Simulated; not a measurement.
# What other settings do to the phonons of NaCl (model cell, started as NiAs type), part 2 of 2

Which inputs matter for the phonons of NaCl (model cell, started as NiAs type), and which break the run?

DFT PBEsol, scalar-relativistic, plane waves, PAW.

So far. Step 2 (Response at finite wavevector): Symmetry leaves 2 wavevectors to solve. The lowest mode among them, the acoustic zeros apart, lies at q = (0, -0.5, 0) and is real, 75.2 cm⁻¹.

The structure was built from a prototype and need not be the compound's stable phase.

## Step 3: Test: spin polarisation on

The change under test: spin polarisation on. A non-magnetic cell should fall back to the same result. Against the base run the input also has no Raman tensors, no q mesh and Gaussian smearing of 0.05 eV.

File input.yaml:

```yaml
crystal:
  lattice:
    - [3.8849606516, 0.0, 0.0]
    - [-1.9424803258, 3.364474617, 0.0]
    - [0.0, 0.0, 6.7481349738]
  atoms:
    - { symbol: Na, position: [0.0, 0.0, 0.0], spin: 1.0 }
    - { symbol: Na, position: [0.0, 0.0, 0.5] }
    - { symbol: Cl, position: [0.3333333333, 0.6666666667, 0.25] }
    - { symbol: Cl, position: [0.6666666667, 0.3333333333, 0.75] }
kpoints:
  mp_grid: { grid: [6, 6, 4] }
hamiltonian:
  xc: pbesol
scf:
  occupations: { method: gaussian, width: 0.05 }
output:
  eigenvalues: true
  populations: true
magnetization:
  spin_polarized: true
phonons:
  method: dfpt
  dielectric: true
  rigid_motions: translations
```

Started as:

```
> dft run input.yaml --threads 4 --pin off --max-ram 7168MiB --backend cpu --events-out ev --progress --plain --runs-dir out
```

Numbers of over 12 decimals in the logs are rounded to 6 here.

The log of the run:

```text
[...]
Crystal: 4 atoms, lattice volume = 88.204 Å³
Basis set: ecut = 420 eV, 1727 PW (Γ), exchange–correlation on 54×54×96 points (8 copies of the dense FFT grid, shifted against one another)
Bands: 21, of which v1, the nominal top of the filled ones, is band 16 counted from 1 (15 counted from 0)
Symmetry: 12 space group operations
[...]
k-points: 24 of 144
[...]
Starting moments: Σ|m| = 1 μB on 1 of 4 sites
[...]
SCF 1 converged in 12 iterations: F = -5080.471686 eV  dr2 = 9.66e-11
[...]
Bands: 20, of which v1, the nominal top of the filled ones, is band 16 counted from 1 (15 counted from 0)
Symmetry: 24 space group operations
k-points: 47 of 144 (irreducible under 2 space group operations, time reversal used)
[...]
Stability of the state it starts from, as read at its close in the collinear treatment: not read negative (Ritz values of 1 − χ₀K, real part plus size of imaginary part, from 0.87 to 0.94, by its mixing steps under the symmetry group of the SCF that read it); its run was given moments
iter 1 solved again at ethr=2.14e-6 eV; its pass at ethr=3.10e-3 eV (dr2=6.83e-4 eV) is discarded
SCF iter   1: F=—  HF=-5080.471689 eV  |F-HF|=—  |Δ(HF+E_count)|=         —  Δρ=1.31e-6 (↑1.31e-6 ↓1.31e-6)  dr2=6.29e-9  dr2_m=0.00e0  M=0.000 μB ∫|m|=0.000 μB  β_m=0.30  ethr=2.14e-6  ⟨swp⟩=2.2  Hψ=6184  notcnv=0
eigensolver tolerance schedule: the retry pair's looser diagonalisation over-reported the residual by 108710.93 of it (diagonalisation noise at an unbounded share of the residual, at the tolerance the schedule requests for it); recorded, not acted on — ethr = c·dr2/N_el stays at c = 1.0e-1
[...]
spin=Collinear: Resta preconditioning applied to the charge; magnetization (m = ρ↑ − ρ↓) channel mixes plain (no charge-response kernel on spin).
SCF iter   2: F=—  HF=-5080.471686 eV  |F-HF|=—  |Δ(HF+E_count)|=   3.09e-6  Δρ=6.37e-7 (↑6.37e-7 ↓6.37e-7)  dr2=1.72e-9  dr2_m=0.00e0  M=0.000 μB ∫|m|=0.000 μB  β_m=0.25  ethr=1.96e-11  ⟨swp⟩=4.3  Hψ=2680  notcnv=0
[...]
SCF iter   4: F=-5080.471686 eV  HF=-5080.471686 eV  |F-HF|=2.73e-11  |Δ(HF+E_count)|=  2.28e-10  Δρ=1.25e-7 (↑1.25e-7 ↓1.25e-7)  dr2=5.80e-11  dr2_m=0.00e0  M=0.000 μB ∫|m|=0.000 μB  ethr=1.00e-12  ⟨swp⟩=4.0  Hψ=4247  notcnv=0
SCF 2 converged in 4 iterations: F = -5080.471686 eV  dr2 = 5.80e-11
[...]
Bands: 17, of which v1, the nominal top of the filled ones, is band 16 counted from 1 (15 counted from 0)
k-points: 24 of 144 (irreducible under 8 space group operations)
[...]
Eigensolver: Dense (48 Hₖ)
SCF iter   1: F=—  HF=-5080.467041 eV  |F-HF|=—  |Δ(HF+E_count)|=         —  Δρ=5.62e-5 (↑5.62e-5 ↓5.62e-5)  dr2=1.67e-6  dr2_m=1.88e-22  M=0.000 μB ∫|m|=0.000 μB  β_m=0.30  ethr=1.00e-1
[...]
SCF iter   3: F=-5080.467045 eV  HF=-5080.467045 eV  |F-HF|=1.71e-9  |Δ(HF+E_count)|=   2.26e-6  Δρ=1.22e-6 (↑1.22e-6 ↓1.22e-6)  dr2=1.68e-9  dr2_m=1.93e-26  M=0.000 μB ∫|m|=0.000 μB  ethr=2.63e-9
SCF 1 converged in 3 iterations: F = -5080.467045 eV  dr2 = 1.68e-9
[...]
SCF converged after 4 iterations
Magnetization: 0.0000 μB (16.0000 up, 16.0000 down)
Absolute magnetization: 0.0000 μB (∫|ρ↑−ρ↓|)
[...]
Per-site moments (μB) at R_I (Å): [(0.0, 1.157726), (0.0, 1.157726), (0.0, 1.157726), (0.0, 1.157726)]
Free energy (F): -5080.471686 eV
[...]
Internal energy: -5080.471686 eV  (E = F + TS)
E sigma→0 (E₀):  -5080.471686 eV
Fermi energy:    3.716060 eV
[...]
--- Band table (eV; the first three rows and the last of 94) ---
  k-point 0 ↑: bands = [... 12 lower, 1.0471, 1.0471, 1.2665, 1.2665, 6.1653, 8.4293, 11.2382, 11.3952]
  k-point 1 ↑: bands = [... 12 lower, 1.0782, 1.0782, 1.2333, 1.2333, 6.6573, 8.2953, 11.0502, 11.0552]
  k-point 2 ↑: bands = [... 12 lower, 1.1547, 1.1547, 1.1547, 1.1547, 7.6438, 7.6438, 10.8088, 10.8088]
  k-point 46 ↓: bands = [... 12 lower, 0.2399, 0.4597, 0.6040, 0.7587, 8.8623, 9.6507, 9.9913, 10.5358]
[...]
ASR residual: 1.496e-4 → 0.000e0 eV/Å²; symmetrization residual: 8.674e-6 eV/Å²
  ASR residual per site (eV/Å²): 1.35e-4 1.35e-4 1.50e-4 1.50e-4
[...]
ε∞ (high-frequency dielectric tensor):
        2.564948     0.000000     0.000000
        0.000000     2.564948     0.000000
        0.000000     0.000000     2.563067
  ε⁰ (static dielectric tensor: ions relaxed, cell fixed):
        6.124437    -0.000000     0.000000
       -0.000000     6.124437     0.000000
        0.000000     0.000000     5.942947
  ε⁰ − ε∞ (ionic part):
        3.559489    -0.000000     0.000000
       -0.000000     3.559489     0.000000
        0.000000     0.000000     3.379880
[...]
Born effective charges Z* (e; rows j = field, columns β = displacement):
    site 0:
         1.08026    0.00000   -0.00000
         0.00000    1.08026    0.00000
        -0.00000    0.00000    1.11392
    site 1:
         1.08026   -0.00000    0.00000
         0.00000    1.08026   -0.00000
         0.00000   -0.00000    1.11392
    site 2:
        -1.08026   -0.00000   -0.00000
         0.00000   -1.08026    0.00000
         0.00000    0.00000   -1.11392
    site 3:
        -1.08026   -0.00000   -0.00000
        -0.00000   -1.08026    0.00000
         0.00000    0.00000   -1.11392
  Z* charge neutrality: 2.530e-3 e pre-enforcement
  solved inside a basis spanned on kpoints, on 6×6×4 k-points, its susceptibility summed on 10×10×4: ε∞ is read to err by 4.8e-3, Z* by 1.1e-2 e (field_mesh: kpoints solves on kpoints); Z* is corrected for what the basis lacks
  optical modes at Γ without the LO–TO term, one row a degenerate level:
      ω (cm⁻¹)  modes    IR ((D/Å)²/amu)
        110.51      2             0.0000
        118.08      2             0.0000
        161.95      2             7.7221
        171.13      1             0.0000
        171.38      1             4.1054
        240.43      1             0.0000
  optical modes at Γ + LO–TO along q̂ = [1.0000, 0.0000, 0.0000]:
      ω (cm⁻¹)  modes    IR ((D/Å)²/amu)
        110.51      2             0.0000
        118.08      2             0.0000
        161.95      1             3.8610
        171.13      1             0.0000
        171.38      1             4.1054
        240.43      1             0.0000
        250.26      1             3.8610
  optical modes at Γ + LO–TO along q̂ = [0.0000, 1.0000, 0.0000]:
      ω (cm⁻¹)  modes    IR ((D/Å)²/amu)
        110.51      2             0.0000
        118.08      2             0.0000
        161.95      1             3.8610
        171.13      1             0.0000
        171.38      1             4.1054
        240.43      1             0.0000
        250.26      1             3.8610
  optical modes at Γ + LO–TO along q̂ = [0.0000, 0.0000, 1.0000]:
      ω (cm⁻¹)  modes    IR ((D/Å)²/amu)
        110.51      2             0.0000
        118.08      2             0.0000
        161.95      2             7.7221
        171.13      1             0.0000
        240.43      1             0.0000
        260.97      1             4.1054
--- Löwdin populations: 4 sites ---
  site symbol       q [e]    m [muB]
     0     Na      8.3064     0.0000
     1     Na      8.3064     0.0000
     2     Cl      7.6525     0.0000
     3     Cl      7.6525     0.0000
  spilling = 0.002571 (of n_electrons = 32.000000)
```

The job ended after 61 s (4 threads of Arm Neoverse V2, shared host; peak memory 0.84 GiB).

This step gave:

```
gap by spin                              : 4.899, 4.899 eV
sum-rule residual before enforcement     : 1.50e-4 eV/Å²
miss of the charge sum rule              : 0.002530 e
estimated error of the dielectric tensor : 0.004835
estimated error of the Born charges      : 0.01069 e
largest Born charge (third of the trace) : 1.091 e
mean static dielectric constant          : 6.064
```

Without the LO-TO term. Patterns of degenerate modes are one choice out of their space. The modes at Γ (shares of kinetic energy by element, %):

```
mode  frequency (cm⁻¹)  symmetry  Na %  Cl %
   1               0.0  acoustic    39    61
   2               0.0  acoustic    39    61
   3               0.0  acoustic    39    61
   4             110.5       E2g     0   100
   5             110.5       E2g     0   100
   6             118.1       E2u   100     0
   7             118.1       E2u   100     0
   8             161.9       E1u    61    39
   9             161.9       E1u    61    39
  10             171.1       B1g     0   100
  11             171.4       A2u    61    39
  12             240.4       B2u   100     0
```

Displacements in mode 5 (110.5 cm⁻¹), the largest set to 1:
```
Na1  0.00  0.00  0.00
Na2  0.00  0.00  0.00
Cl3 -1.00  0.04  0.00
Cl4  1.00 -0.04  0.00
```

Displacements in mode 12 (240.4 cm⁻¹), the largest set to 1:
```
Na1  0.00  0.00 -1.00
Na2  0.00  0.00  1.00
Cl3  0.00  0.00  0.00
Cl4  0.00  0.00  0.00
```

With spin polarisation on the modes at Γ move by less than 0.1 cm⁻¹.

## Step 4: Test: Fermi-Dirac smearing 0.25 eV

The change under test: Fermi-Dirac smearing 0.25 eV. Smearing changes how the states near the Fermi level or the gap screen a displacement. Against the base run the input also has no Raman tensors.

File input.yaml:

```yaml
crystal:
  lattice:
    - [3.8849606516, 0.0, 0.0]
    - [-1.9424803258, 3.364474617, 0.0]
    - [0.0, 0.0, 6.7481349738]
  atoms:
    - { symbol: Na, position: [0.0, 0.0, 0.0] }
    - { symbol: Na, position: [0.0, 0.0, 0.5] }
    - { symbol: Cl, position: [0.3333333333, 0.6666666667, 0.25] }
    - { symbol: Cl, position: [0.6666666667, 0.3333333333, 0.75] }
kpoints:
  mp_grid: { grid: [6, 6, 4] }
hamiltonian:
  xc: pbesol
scf:
  occupations: { method: fermi_dirac, width: 0.25 }
output:
  eigenvalues: true
phonons:
  method: dfpt
  dielectric: true
  rigid_motions: translations
  qmesh: [2, 2, 1]
  temperatures: { t_max: 1000, t_step: 50 }
  qpath:
    path:
      - [[0.0, 0.0, 0.0], [0.5, 0.0, 0.0], [0.33333333, 0.33333333, 0.0], [0.0, 0.0, 0.0], [0.0, 0.0, 0.5], [0.5, 0.0, 0.5], [0.33333333, 0.33333333, 0.5], [0.0, 0.0, 0.5]]
      - [[0.5, 0.0, 0.5], [0.5, 0.0, 0.0]]
      - [[0.33333333, 0.33333333, 0.5], [0.33333333, 0.33333333, 0.0]]
    npoints: 10
```

The log of the run:

```text
Warning: phonons: the dynamical matrix that this run interpolates holds no multipole term above the dipole-dipole one, and a site of this crystal is no centre of inversion, so its interpolated transverse optical and acoustic branches and sound speeds can stay off near Gamma, and the density of states and the thermodynamics with them. What a run solves at a wave vector of phonons.qpoints, Gamma apart, where the deck admits one, is free of this, and under fd what a larger phonons.supercell samples
band count auto-derived: 22 (N_el = 32.0; filled up to band 16; 20 by the electrons, moments and atoms)
Engine: dft, aarch64-unknown-linux-gnu
Pseudopotentials: kind: paw
Pseudopotential: Na, paw, valence charge 9, recommended cutoff 420 eV (normal), Na.paw
Pseudopotential: Cl, paw, valence charge 7, recommended cutoff 420 eV (normal), Cl.paw
Functional definition: PBEsol
  exchange = pbesol_x
  correlation = pbesol_c
Crystal: 4 atoms, lattice volume = 88.204 Å³
Basis set: ecut = 420 eV, 1727 PW (Γ), exchange–correlation on 54×54×96 points (8 copies of the dense FFT grid, shifted against one another)
Bands: 22, of which v1, the nominal top of the filled ones, is band 16 counted from 1 (15 counted from 0)
Symmetry: 24 space group operations
k-points: 47 of 144 (irreducible under 2 space group operations, time reversal used)
Non-local potential: Na, projectors of the file, l = 0: 3, l = 1: 2, l = 2: 1
Non-local potential: Cl, projectors of the file, l = 0: 2, l = 1: 2, l = 2: 2
PAW form: soft (Blöchl's): semilocal exchange-correlation on the pseudo side does not see the compensation charge
PAW frozen core: Na, regenerated for the run's functional, and the local potential with it (the file was generated under x = pbe(κ = 0.804, μ = 0.219515), c = pbe(β = 0.066725))
PAW frozen core: Cl, regenerated for the run's functional, and the local potential with it (the file was generated under x = pbe(κ = 0.804, μ = 0.219515), c = pbe(β = 0.066725))
PAW one-centre angular grid: Na, 110 points (default); XC on 64 Gauss nodes
PAW one-centre angular grid: Cl, 110 points (default); XC on 64 Gauss nodes
Initial density: superposition of atomic densities (neutral atoms: chi_scale 0, normalization atom), corrected by the library's trained network
Initial wavefunctions: pseudopotential atomic-orbital guess
Functional: x = pbesol(κ = 0.804, μ = 0.123457), c = pbesol(β = 0.046)
SCF iter   1: F=—  HF=-5080.478325 eV  |F-HF|=—  |Δ(HF+E_count)|=         —  Δρ=2.91e-3  dr2=7.75e-3  ethr=1.77e-3  ⟨swp⟩=5.2  Hψ=4205  notcnv=0
preconditioner: auto → Resta (q_TF=auto, 2.304 Å⁻¹)  ε∞=2.1  [insulator: Δε(μ)=4.844 eV  Ē_g=20.051 eV  σ=0.250 eV  W_gap=1.00  n_scr=22 (ndim 8)  ℏωp=20.9 eV  f_vac=0.039  D(μ)=0.00/eV (n_scr^D=0)  ε∞_Penn≈2.1]
SCF iter   2: F=—  HF=-5080.472642 eV  |F-HF|=—  |Δ(HF+E_count)|=   5.68e-3  Δρ=1.65e-3  dr2=3.57e-3  ethr=2.42e-5  ⟨swp⟩=2.8  Hψ=2078  notcnv=0
SCF iter   3: F=—  HF=-5080.472358 eV  |F-HF|=—  |Δ(HF+E_count)|=   2.84e-4  Δρ=1.29e-3  dr2=1.84e-3  ethr=1.12e-5  ⟨swp⟩=2.0  Hψ=1410  notcnv=0
SCF iter   4: F=—  HF=-5080.471733 eV  |F-HF|=—  |Δ(HF+E_count)|=   6.25e-4  Δρ=3.82e-4  dr2=1.29e-4  ethr=5.75e-6  ⟨swp⟩=2.0  Hψ=1285  notcnv=0
SCF iter   5: F=—  HF=-5080.471696 eV  |F-HF|=—  |Δ(HF+E_count)|=   3.74e-5  Δρ=6.65e-5  dr2=6.75e-6  ethr=4.02e-7  ⟨swp⟩=2.0  Hψ=1410  notcnv=0
SCF iter   6: F=—  HF=-5080.471686 eV  |F-HF|=—  |Δ(HF+E_count)|=   9.63e-6  Δρ=9.73e-6  dr2=1.55e-7  ethr=2.11e-8  ⟨swp⟩=2.0  Hψ=1362  notcnv=0
SCF iter   7: F=—  HF=-5080.471690 eV  |F-HF|=—  |Δ(HF+E_count)|=   4.13e-6  Δρ=1.03e-6  dr2=1.28e-9  ethr=4.83e-10  ⟨swp⟩=2.0  Hψ=1412  notcnv=0
SCF iter   8: F=—  HF=-5080.471690 eV  |F-HF|=—  |Δ(HF+E_count)|=   2.18e-9  Δρ=7.56e-7  dr2=7.25e-10  ethr=1.00e-12  ⟨swp⟩=6.0  Hψ=4617  notcnv=0
SCF iter   9: F=-5080.471690 eV  HF=-5080.471690 eV  |F-HF|=5.37e-11  |Δ(HF+E_count)|=  2.15e-10  Δρ=2.40e-7  dr2=7.39e-11  ethr=1.00e-12  ⟨swp⟩=4.2  Hψ=4390  notcnv=0
SCF 1 converged in 9 iterations: F = -5080.471690 eV  dr2 = 7.39e-11
[...]
Step failed. What follows is not a result of the run: it is the report of the last solve that finished, which converged after 9 SCF iterations.
Free energy (F): -5080.471690 eV
Harris-Foulkes:  -5080.471690 eV  (|F-HF|=5.37e-11)
Internal energy: -5080.471632 eV  (E = F + TS)
E sigma→0 (E₀):  -5080.471661 eV
Entropy (-TS):   -0.000058 eV (-0.014 meV/atom)
Fermi energy:    4.213537 eV
--- Per-component energies (eV) ---
  E_band       = -464.775920
  E_kinetic    = 565.187058
  E_local      = -3058.523704  (includes V_loc(G=0)·N_el)
  E_nonlocal   = 289.653992
  E_hartree    = 1077.633823
  E_xc         = -289.975046
  E_vxc        = -343.680072  (∫ρ·V_xc dr)
  E_paw        = -1790.636619  (= ΣΔE_a)
  E_vpaw       = -72.680845  (= ΣTr[D̂ρ^β])
  E_aug_tail   = 0.000145  (compensation charges beyond the density's cutoff)
  E_ewald      = -1874.077532
  E_core_change = 0.266252  (= ΣΔE_core)
  E_smearing   = -0.000058  (= −TS)
  E_closure    = 0.000000  (closes the sum)
  Σ components = -5080.471690   (vs F -5080.471690, Δ=0.00e0)
--- Band table (eV; the first three rows and the last of 47) ---
  k-point 0: bands = [... 12 lower, 1.0471, 1.0471, 1.2665, 1.2665, 6.1652, 8.4293, 11.2382, 11.3952, ... 2 higher]
  k-point 1: bands = [... 12 lower, 1.0782, 1.0782, 1.2333, 1.2333, 6.6573, 8.2953, 11.0501, 11.0552, ... 2 higher]
  k-point 2: bands = [... 12 lower, 1.1547, 1.1547, 1.1547, 1.1547, 7.6437, 7.6437, 10.8088, 10.8088, ... 2 higher]
  k-point 46: bands = [... 12 lower, 0.2398, 0.4597, 0.6040, 0.7587, 8.8623, 9.6506, 9.9913, 10.5358, ... 2 higher]
End of that report.
Error: Γ-DFPT ε∞ and Z* are undefined for a ground state with partly filled bands, as here, since free carriers in a crystal screen a static homogeneous field. In a gapped crystal the cause is smearing tails, as with the default Fermi–Dirac width of 0.1 eV at gaps under some 2 eV. If the crystal has a gap, set `scf.occupations.method: fixed`, or, in a phonon run without `phonons.dynamical_quadrupoles`, leave `phonons [...]
```

Run time: 2.1 s. Hardware: 4 threads; peak memory 0.38 GiB.

The run ended with an error after its SCF cycle had converged; no result of it is taken.

## Step 5: Test: a path without a q mesh

The change under test: a path without a q mesh. Against the base run the input also has no Raman tensors and a cap on SCF iterations.

input.yaml, the sections that differ from step 4:

```yaml
scf:
  occupations: { method: fixed }
  max_iter: 60
phonons:
  method: dfpt
  dielectric: true
  rigid_motions: translations
  qpath: { path: [[0, 0, 0], [0.5, 0, 0]], npoints: 10 }
# crystal, kpoints, hamiltonian, output: as in step 4
```

The log of the run:

```text
Error: invalid value for `phonons.qpath`: set with method: dfpt but no qmesh — the dispersion is interpolated from the force constants that qmesh's solves give; without qmesh the run has at most the zone centre's force constants, and it interpolates nothing from them; set qmesh ([4, 4, 4], say), the mesh of wave vectors that is solved, alongside qpath
```

It took 0.02 s on 4 threads; peak memory 0.15 GiB.

The program refused the input before any cycle.

The program's message: “Error: invalid value for `phonons.qpath`: set with method: dfpt but no qmesh — the dispersion is interpolated from the force constants that qmesh's solves give; without qmesh the run has at most the z …”

The fault put into the input: a path without a q mesh.

## Step 6: Results

```json
{
 "highest optical mode at the zone centre (no LO-TO term), base": "240 cm⁻¹",
 "lowest optical zone-centre mode, base": "111 cm⁻¹",
 "highest optical mode at the zone centre (no LO-TO term), spin polarisation on": "240 cm⁻¹",
 "lowest optical zone-centre mode, spin polarisation on": "111 cm⁻¹"
}
```

**Reading.** With spin polarisation on the modes at Γ move by less than 0.1 cm⁻¹. With Fermi-Dirac smearing 0.25 eV the run ended with an error. With a path without a q mesh the run was refused at the start: a path without a q mesh. The q mesh is too sparse to interpolate, so only the solved wavevectors are given. The program warns that the interpolation holds no quadrupole term, so branches close to Γ can be off in this crystal. The starting cell was built on a prototype and not taken from a measurement, so the phase need not exist. These are harmonic frequencies at zero temperature: anharmonic shifts, linewidths and thermal expansion are left out.

[Logs are printed without paths, hosts, clocks, repeated set-up lines and the standing remarks that a program may print on its own settings, such as how far it seeks lower states.]

[Hosts, paths, dates, database ids (printed as entryN), source tags and the programs' standing remarks are cut or masked in the printed files.]
